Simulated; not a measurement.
# How the conductance of NiSi2/CaF2/NiSi2 changes with thickness, part 5 of 6

Aim: the conductance of NiSi2/CaF2/NiSi2 junctions as the barrier thickens. Both electrodes are NiSi2 fluorite(111); the barrier is CaF2 fluorite(111) (whole trilayers). In the first transport cell, after relaxation, the nearest pair of electrode and barrier is Si–F at 2.84 Å, along the normal, too long for a bond, at the lower face and Si–F at 2.84 Å, along the normal, too long for a bond, at the upper one. A gap without bonds adds to the barrier. All share a net of side 3.84 Å, which strains the lower electrode by +0.0 % and the barrier by -1.4 %, against typed lattice constants near PBE's. The first steps treat the bulk electrodes alone.

PBE DFT, plane waves, PAW files (the session's first sound run).

So far, transmission at the Fermi level (a spin, zone mean): step 4 (the open system: T(E)) 5.1e-7; step 5 (56 atoms, atomic planes in the barrier 6, gap between the …) 1.8e-5. Also channels of the lower lead: step 4 1.16.

### 6. Conductance, 59 atoms

Level of this step: PBE DFT, plane waves, PAW files; ballistic transmission by layer matching between semi-infinite leads.

System of this step: NiSi2/CaF2/NiSi2. The cell holds 59 atoms: 34 Si, 16 Ni, 6 F and 3 Ca. Cell: a = 3.840 Å, b = 3.840 Å, c = 78.023 Å, α = 90.0°, β = 90.0°, γ = 120.0°. Regions: left electrode, 25 atoms (17 Si and 8 Ni); barrier, 9 atoms (6 F and 3 Ca); right electrode, 25 atoms (17 Si and 8 Ni). Vacuum lies along c.

Barrier layers are added or taken out in the middle, and the relaxed faces stay.

input.yaml

```yaml
crystal:
  lattice:
    - [3.84, 0.0, 0.0]
    - [-1.92, 3.3255375505, 0.0]
    - [0.0, 0.0, 78.0231541182]
  atoms:
    - { symbol: Si, position: [0.0, 0.0, 0.0897169575] }
    - { symbol: Si, position: [0.66666667, 0.33333333, 0.1097330321] }
    - { symbol: Ni, position: [0.0, 0.0, 0.1199929944] }
    - { symbol: Si, position: [0.33333333, 0.66666667, 0.1302529567] }
    - { symbol: Si, position: [0.0, 0.0, 0.1502690314] }
    - { symbol: Ni, position: [0.33333333, 0.66666667, 0.1605289937] }
    - { symbol: Si, position: [0.66666667, 0.33333333, 0.170788956] }
    - { symbol: Si, position: [0.33333333, 0.66666667, 0.1908050306] }
    - { symbol: Ni, position: [0.66666667, 0.33333333, 0.2010649929] }
    - { symbol: Si, position: [0.0, 0.0, 0.2113249552] }
    - { symbol: Si, position: [0.66666667, 0.33333333, 0.2313410298] }
    - { symbol: Ni, position: [0.0, 0.0, 0.2416009922] }
    - { symbol: Si, position: [0.33333333, 0.66666667, 0.2518609545] }
    - { symbol: Si, position: [0.0, 0.0, 0.2718770291] }
    - { symbol: Ni, position: [0.33333333, 0.66666667, 0.2821369914] }
    - { symbol: Si, position: [0.66666667, 0.33333333, 0.2923969537] }
    - { symbol: Si, position: [0.33333333, 0.66666667, 0.3124130283] }
    - { symbol: Ni, position: [0.66666667, 0.33333333, 0.3226729906] }
    - { symbol: Si, position: [0.0, 0.0, 0.332932953] }
    - { symbol: Si, position: [0.66666667, 0.33333333, 0.3529490276] }
    - { symbol: Ni, position: [0.0, 0.0, 0.3632089899] }
    - { symbol: Si, position: [0.33333333, 0.66666667, 0.3734689522] }
    - { symbol: Si, position: [0.0, 0.0, 0.3934850268] }
    - { symbol: Ni, position: [0.33333333, 0.66666667, 0.4037449891] }
    - { symbol: Si, position: [0.66666667, 0.33333333, 0.4119239765] }
    - { symbol: F, position: [0.66666667, 0.33333333, 0.4483617472] }
    - { symbol: Ca, position: [0.0, 0.0, 0.4587447557] }
    - { symbol: F, position: [0.33333333, 0.66666667, 0.4692651978] }
    - { symbol: F, position: [0.0, 0.0, 0.489519699] }
    - { symbol: Ca, position: [0.33333333, 0.66666667, 0.4999996251] }
    - { symbol: F, position: [0.66666667, 0.33333333, 0.5104805759] }
    - { symbol: F, position: [0.33333333, 0.66666667, 0.5307344121] }
    - { symbol: Ca, position: [0.66666667, 0.33333333, 0.5412555747] }
    - { symbol: F, position: [0.0, 0.0, 0.551637921] }
    - { symbol: Si, position: [0.0, 0.0, 0.5880759864] }
    - { symbol: Ni, position: [0.33333333, 0.66666667, 0.5962550109] }
    - { symbol: Si, position: [0.66666667, 0.33333333, 0.6065149732] }
    - { symbol: Si, position: [0.33333333, 0.66666667, 0.6265310478] }
    - { symbol: Ni, position: [0.66666667, 0.33333333, 0.6367910101] }
    - { symbol: Si, position: [0.0, 0.0, 0.6470509724] }
    - { symbol: Si, position: [0.66666667, 0.33333333, 0.667067047] }
    - { symbol: Ni, position: [0.0, 0.0, 0.6773270094] }
    - { symbol: Si, position: [0.33333333, 0.66666667, 0.6875869717] }
    - { symbol: Si, position: [0.0, 0.0, 0.7076030463] }
    - { symbol: Ni, position: [0.33333333, 0.66666667, 0.7178630086] }
    - { symbol: Si, position: [0.66666667, 0.33333333, 0.7281229709] }
    - { symbol: Si, position: [0.33333333, 0.66666667, 0.7481390455] }
    - { symbol: Ni, position: [0.66666667, 0.33333333, 0.7583990078] }
    - { symbol: Si, position: [0.0, 0.0, 0.7686589702] }
    - { symbol: Si, position: [0.66666667, 0.33333333, 0.7886750448] }
    - { symbol: Ni, position: [0.0, 0.0, 0.7989350071] }
    - { symbol: Si, position: [0.33333333, 0.66666667, 0.8091949694] }
    - { symbol: Si, position: [0.0, 0.0, 0.829211044] }
    - { symbol: Ni, position: [0.33333333, 0.66666667, 0.8394710063] }
    - { symbol: Si, position: [0.66666667, 0.33333333, 0.8497309686] }
    - { symbol: Si, position: [0.33333333, 0.66666667, 0.8697470433] }
    - { symbol: Ni, position: [0.66666667, 0.33333333, 0.8800070056] }
    - { symbol: Si, position: [0.0, 0.0, 0.8902669679] }
    - { symbol: Si, position: [0.66666667, 0.33333333, 0.9102830425] }
kpoints:
  mp_grid: { grid: [8, 8, 1] }
scf:
  occupations: { method: fermi_dirac, width: 0.1 }
  max_iter: 150
hamiltonian:
  xc: pbe
output:
  transmission:
    kmesh: [24, 24]
    e_range: [-0.26, 0.27]
    de: 0.0375
    leads: [[10, 13], [45, 48]]
```

The run is started by

```
dft run input.yaml --threads 8 --pin off --max-ram 24576MiB --backend cpu --events-out ev --progress --plain --runs-dir out
```

Numbers of over 12 decimals in the logs are rounded to 6 here.

The program printed:

```text
[...]
Crystal: 59 atoms, lattice volume = 996.361 Å³
Basis set: ecut = 420 eV, 19377 PW (Γ)
Bands: 307, of which v1, the nominal top of the filled ones, is band 248 counted from 1 (247 counted from 0)
Symmetry: 12 space group operations
[...]
k-points: 10 of 64
[...]
SCF iter   1: F=—  HF=-125385.226813 eV  |F-HF|=—  |Δ(HF+E_count)|=         —  Δρ=1.08e-2  dr2=9.81e0  ethr=1.77e-3  ⟨swp⟩=10.0  Hψ=16485  notcnv=0  defer=136
[...]
SCF iter  10: F=-125385.068652 eV  HF=-125385.068652 eV  |F-HF|=2.01e-9  |Δ(HF+E_count)|=   4.20e-8  Δρ=1.08e-6  dr2=2.02e-8  ethr=2.02e-11  ⟨swp⟩=17.9  Hψ=17949  notcnv=0
SCF 1 converged in 10 iterations: F = -125385.068652 eV  dr2 = 2.02e-8
[...]
transmission: 356 of 3538 steps passed
transmission: 712 of 3538 steps passed
[...]
transmission: 3538 of 3538 steps passed
SCF converged after 10 iterations
Free energy (F): -125385.068652 eV
[...]
Internal energy: -125384.566959 eV  (E = F + TS)
E sigma→0 (E₀):  -125384.817806 eV
Entropy (-TS):   -0.501693 eV (-8.503 meV/atom)
Fermi energy:    8.639085 eV
[...]
--- Band table (eV; the first three rows and the last of 10) ---
  k-point 0: bands = [... 244 lower, 9.6833, 9.6839, 9.8056, 9.8056, 9.8056, 9.8056, 9.9796, 9.9804, ... 55 higher]
  k-point 1: bands = [... 244 lower, 9.3174, 9.3174, 9.3440, 9.3441, 9.4384, 9.4388, 9.4866, 9.4868, ... 55 higher]
  k-point 2: bands = [... 244 lower, 8.3684, 8.3684, 8.5535, 8.5535, 8.6492, 8.6492, 8.7619, 8.7619, ... 55 higher]
  k-point 9: bands = [... 244 lower, 7.3210, 7.3210, 7.4903, 7.4904, 8.0485, 8.0485, 8.5556, 8.5557, ... 55 higher]
--- Transmission ---
  basis      : 109 plane waves across, 58 finite elements along
  points     : 61, standing for a mesh of 24 x 24
[...]
filled         : 13.8 meV under the level at which it is neutral
    channels       : 1.039931e0 a spin
[...]
slowest decay  : 0.0400 /Å at (0.2083, 0.1667)
[...]
filled         : 13.8 meV under the level at which it is neutral
    channels       : 1.039931e0 a spin
[...]
slowest decay  : 0.0400 /Å at (0.2083, 0.1667)
  junction   : crystal 0 to crystal 1, 20.43 to 57.59 Å
    transmission   : 3.748879e-7 a spin
[...]
resistance     : 4.2808e3 Ω µm² beyond half of each lead's own
```

Elapsed: 4 min, on 8 threads of Arm Neoverse V2, shared host; peak memory 12 GiB; 26 min of CPU time.

This step gave:

| Property | Result |
| --- | --- |
| free energy | -125385.0687 eV |
| Fermi energy | 8.639 eV |
| transmission at the Fermi level (a spin, zone mean) | 3.75e-7 |
| potential step in the lower lead | 12 meV |
| potential step in the upper lead | 12 meV |
| junction conductance | 2.34e8 S/m² |
| error estimates by source, in the log's order | 0.1, 6.5, 41, 22, 1.1 % |
| resistance-area product beyond the leads | 4281 Ω um² |

One spin. Table of transmission, zone mean by energy, zero at the Fermi level:

```
energy (eV)  transmission, zone mean
     -0.260                   2.2e-7
     -0.223                   2.1e-7
     -0.185                   2.1e-7
     -0.147                   2.4e-7
     -0.110                   2.6e-7
     -0.072                   2.9e-7
     -0.035                   4.0e-7
      0.003                   3.7e-7
      0.040                   3.6e-7
      0.077                   4.1e-7
      0.115                   5.1e-7
      0.152                   9.6e-7
      0.190                   1.2e-6
      0.228                   8.4e-7
      0.265                   1.0e-6
```

One spin. The open channels, zone mean, lower lead = upper lead by energy, zero at the Fermi level:

```
energy (eV)  open channels, zone mean, lower lead = upper lead
     -0.260                                              0.842
     -0.223                                              0.852
     -0.185                                              0.915
     -0.147                                              0.967
     -0.110                                               1.01
     -0.072                                               1.01
     -0.035                                               1.01
      0.003                                               1.04
      0.040                                               1.06
      0.077                                               1.08
      0.115                                               1.15
      0.152                                               1.15
      0.190                                               1.19
      0.228                                               1.28
      0.265                                               1.30
```

Transmission over k1 and k2. At 0.0025 eV from the Fermi level; zeros and values more than six decades under the largest are shown at that floor.

log10 of the mean of each cell; the least values stand at a floor. Values, 12 rows by 16 columns:
```
 -8.6  -8.2  -8.1  -8.4 -11.2 -11.2  -8.2  -8.1  -8.3  -8.8  -8.7  -9.0 -11.2 -11.2  -8.8  -8.9
 -8.4  -8.0  -7.6  -7.6  -7.8  -8.0  -7.9  -7.6  -7.6  -8.0  -8.4  -9.2 -11.2 -11.2 -11.2  -9.0
-11.2  -8.9  -7.8  -7.1  -6.8  -6.8  -6.7  -6.8  -6.8  -7.4  -8.7 -11.2 -11.2 -11.2 -11.2 -11.2
 -9.4 -11.2  -8.2  -7.1  -6.2  -5.8  -5.7  -5.6  -5.9  -6.3  -7.4  -8.4 -11.2  -9.4  -8.8  -8.8
 -8.4  -8.2  -7.9  -7.1  -6.6  -5.6  -5.5  -5.5  -5.5  -5.5  -6.7  -7.0  -7.8  -8.1  -8.4  -9.0
 -8.8  -8.1  -7.6  -7.1  -6.2  -5.8  -5.5  -6.0  -6.3  -5.6  -5.6  -6.0  -6.8  -7.3  -7.9  -8.5
 -9.0  -8.6  -8.0  -7.7  -7.0  -6.0  -5.6  -5.4  -5.8  -5.6  -5.4  -5.7  -6.7  -7.2  -7.8  -8.1
 -8.6  -8.7  -8.5  -8.6  -8.5  -7.4  -6.7  -5.8  -5.6  -5.4  -5.6  -5.9  -6.7  -7.3  -8.8  -8.6
-11.2 -11.2 -11.2 -11.2 -11.2 -11.2  -7.5  -6.9  -6.1  -6.3  -6.2  -6.1  -6.7  -7.3  -9.1 -11.2
 -9.4 -11.2 -11.2 -11.2 -11.2  -9.4  -8.2  -7.6  -7.1  -7.1  -7.2  -7.2  -7.1  -7.3  -7.9  -8.4
 -8.6  -8.8 -11.2 -11.2 -11.2  -8.7  -8.5  -8.2  -7.8  -7.9  -8.7 -11.2  -8.5  -7.9  -7.8  -8.1
 -9.4  -8.9  -8.6  -9.7 -11.2  -8.9  -8.7  -9.1  -8.7  -8.4  -8.5  -9.7 -11.2  -8.7  -8.3  -8.6
```
Columns: k1 (b1) from -0.5 to 0.458; rows upwards: k2 (b2) from -0.5 to 0.458.

G = 2.3e8 S/m² (1/G = 4281 Ω µm²), 0.021 times the step before of this kind. The largest error estimate is 41 %, from the mesh across the current. In the worse lead the potential repeats within 12 meV, which the program lets pass, though it still puts 22 % of error on the junction's conductance through them.

### 7. Conductance on a fine mesh, atomic planes in the barrier 12, gap between the electrodes 16.96 Å

System of this step: NiSi2/CaF2/NiSi2. The cell holds 62 atoms: 34 Si, 16 Ni, 8 F and 4 Ca. Its edges and angles: a = 3.840 Å, b = 3.840 Å, c = 81.239 Å, α = 90.0°, β = 90.0°, γ = 120.0°. Regions: left electrode, 25 atoms (17 Si and 8 Ni); barrier, 12 atoms (8 F and 4 Ca); right electrode, 25 atoms (17 Si and 8 Ni). Vacuum lies along c.

Barrier layers are added or taken out in the middle, and the relaxed faces stay.

input.yaml

```yaml
crystal:
  lattice:
    - [3.84, 0.0, 0.0]
    - [-1.92, 3.3255375505, 0.0]
    - [0.0, 0.0, 81.2388560325]
  atoms:
    - { symbol: Si, position: [0.0, 0.0, 0.0861656643] }
    - { symbol: Si, position: [0.66666667, 0.33333333, 0.1053894367] }
    - { symbol: Ni, position: [0.0, 0.0, 0.1152432759] }
    - { symbol: Si, position: [0.33333333, 0.66666667, 0.125097115] }
    - { symbol: Si, position: [0.0, 0.0, 0.1443208874] }
    - { symbol: Ni, position: [0.33333333, 0.66666667, 0.1541747265] }
    - { symbol: Si, position: [0.66666667, 0.33333333, 0.1640285657] }
    - { symbol: Si, position: [0.33333333, 0.66666667, 0.1832523381] }
    - { symbol: Ni, position: [0.66666667, 0.33333333, 0.1931061772] }
    - { symbol: Si, position: [0.0, 0.0, 0.2029600164] }
    - { symbol: Si, position: [0.66666667, 0.33333333, 0.2221837887] }
    - { symbol: Ni, position: [0.0, 0.0, 0.2320376279] }
    - { symbol: Si, position: [0.33333333, 0.66666667, 0.241891467] }
    - { symbol: Si, position: [0.0, 0.0, 0.2611152394] }
    - { symbol: Ni, position: [0.33333333, 0.66666667, 0.2709690786] }
    - { symbol: Si, position: [0.66666667, 0.33333333, 0.2808229177] }
    - { symbol: Si, position: [0.33333333, 0.66666667, 0.3000466901] }
    - { symbol: Ni, position: [0.66666667, 0.33333333, 0.3099005292] }
    - { symbol: Si, position: [0.0, 0.0, 0.3197543684] }
    - { symbol: Si, position: [0.66666667, 0.33333333, 0.3389781408] }
    - { symbol: Ni, position: [0.0, 0.0, 0.3488319799] }
    - { symbol: Si, position: [0.33333333, 0.66666667, 0.3586858191] }
    - { symbol: Si, position: [0.0, 0.0, 0.3779095914] }
    - { symbol: Ni, position: [0.33333333, 0.66666667, 0.3877634306] }
    - { symbol: Si, position: [0.66666667, 0.33333333, 0.3956186666] }
    - { symbol: F, position: [0.66666667, 0.33333333, 0.4306141102] }
    - { symbol: Ca, position: [0.0, 0.0, 0.440586125] }
    - { symbol: F, position: [0.33333333, 0.66666667, 0.4506901333] }
    - { symbol: F, position: [0.0, 0.0, 0.4701428945] }
    - { symbol: Ca, position: [0.33333333, 0.66666667, 0.4802079905] }
    - { symbol: F, position: [0.66666667, 0.33333333, 0.4902740707] }
    - { symbol: F, position: [0.33333333, 0.66666667, 0.5097261933] }
    - { symbol: Ca, position: [0.66666667, 0.33333333, 0.5197912894] }
    - { symbol: F, position: [0.0, 0.0, 0.5298573695] }
    - { symbol: F, position: [0.66666667, 0.33333333, 0.5493094921] }
    - { symbol: Ca, position: [0.0, 0.0, 0.5594141924] }
    - { symbol: F, position: [0.33333333, 0.66666667, 0.5693855711] }
    - { symbol: Si, position: [0.33333333, 0.66666667, 0.6043812977] }
    - { symbol: Ni, position: [0.66666667, 0.33333333, 0.6122365694] }
    - { symbol: Si, position: [0.0, 0.0, 0.6220904086] }
    - { symbol: Si, position: [0.66666667, 0.33333333, 0.6413141809] }
    - { symbol: Ni, position: [0.0, 0.0, 0.6511680201] }
    - { symbol: Si, position: [0.33333333, 0.66666667, 0.6610218592] }
    - { symbol: Si, position: [0.0, 0.0, 0.6802456316] }
    - { symbol: Ni, position: [0.33333333, 0.66666667, 0.6900994708] }
    - { symbol: Si, position: [0.66666667, 0.33333333, 0.6999533099] }
    - { symbol: Si, position: [0.33333333, 0.66666667, 0.7191770823] }
    - { symbol: Ni, position: [0.66666667, 0.33333333, 0.7290309214] }
    - { symbol: Si, position: [0.0, 0.0, 0.7388847606] }
    - { symbol: Si, position: [0.66666667, 0.33333333, 0.758108533] }
    - { symbol: Ni, position: [0.0, 0.0, 0.7679623721] }
    - { symbol: Si, position: [0.33333333, 0.66666667, 0.7778162113] }
    - { symbol: Si, position: [0.0, 0.0, 0.7970399836] }
    - { symbol: Ni, position: [0.33333333, 0.66666667, 0.8068938228] }
    - { symbol: Si, position: [0.66666667, 0.33333333, 0.8167476619] }
    - { symbol: Si, position: [0.33333333, 0.66666667, 0.8359714343] }
    - { symbol: Ni, position: [0.66666667, 0.33333333, 0.8458252735] }
    - { symbol: Si, position: [0.0, 0.0, 0.8556791126] }
    - { symbol: Si, position: [0.66666667, 0.33333333, 0.874902885] }
    - { symbol: Ni, position: [0.0, 0.0, 0.8847567241] }
    - { symbol: Si, position: [0.33333333, 0.66666667, 0.8946105633] }
    - { symbol: Si, position: [0.0, 0.0, 0.9138343357] }
kpoints:
  mp_grid: { grid: [8, 8, 1] }
scf:
  occupations: { method: fermi_dirac, width: 0.1 }
  max_iter: 150
hamiltonian:
  xc: pbe
output:
  transmission:
    kmesh: [24, 24]
    e_range: [-0.26, 0.27]
    de: 0.0375
    leads: [[10, 13], [48, 51]]
```

The program printed:

```text
[...]
Crystal: 62 atoms, lattice volume = 1037.425 Å³
Basis set: ecut = 420 eV, 20227 PW (Γ)
Bands: 322, of which v1, the nominal top of the filled ones, is band 260 counted from 1 (259 counted from 0)
Symmetry: 12 space group operations
[...]
k-points: 10 of 64
[...]
channels       : 1.039931e0 a spin
[...]
slowest decay  : 0.0401 /Å at (0.2083, 0.1667)
[...]
filled         : 13.8 meV under the level at which it is neutral
    channels       : 1.039931e0 a spin
[...]
slowest decay  : 0.0401 /Å at (0.2083, 0.1667)
  junction   : crystal 0 to crystal 1, 20.43 to 60.81 Å
    transmission   : 8.837892e-9 a spin
[...]
resistance     : 1.8092e5 Ω µm² beyond half of each lead's own
[key lines of the parts left out:]
SCF converged after 10 iterations
Free energy (F): -128824.872772 eV
Fermi energy:    8.603629 eV
```

It took 4.2 min on 8 threads; peak memory 13 GiB; 27 min of CPU time.

G = 5.5e6 S/m² (1/G = 1.8e5 Ω µm²), 0.024 times the step before of this kind, a change inside the error estimates. The largest error estimate is 30202 %, from the leads' potential steps. In the worse lead the potential repeats within 12 meV, which the program lets pass, though it still puts 30202 % of error on the junction's conductance through them.

[end of part 5 of 6]

[Logs are printed without paths, hosts, clocks, repeated set-up lines and the standing remarks that a program may print on its own settings, such as how far it seeks lower states.]

[Hosts, paths, dates, database ids (printed as entryN), source tags and the programs' standing remarks are cut or masked in the printed files.]
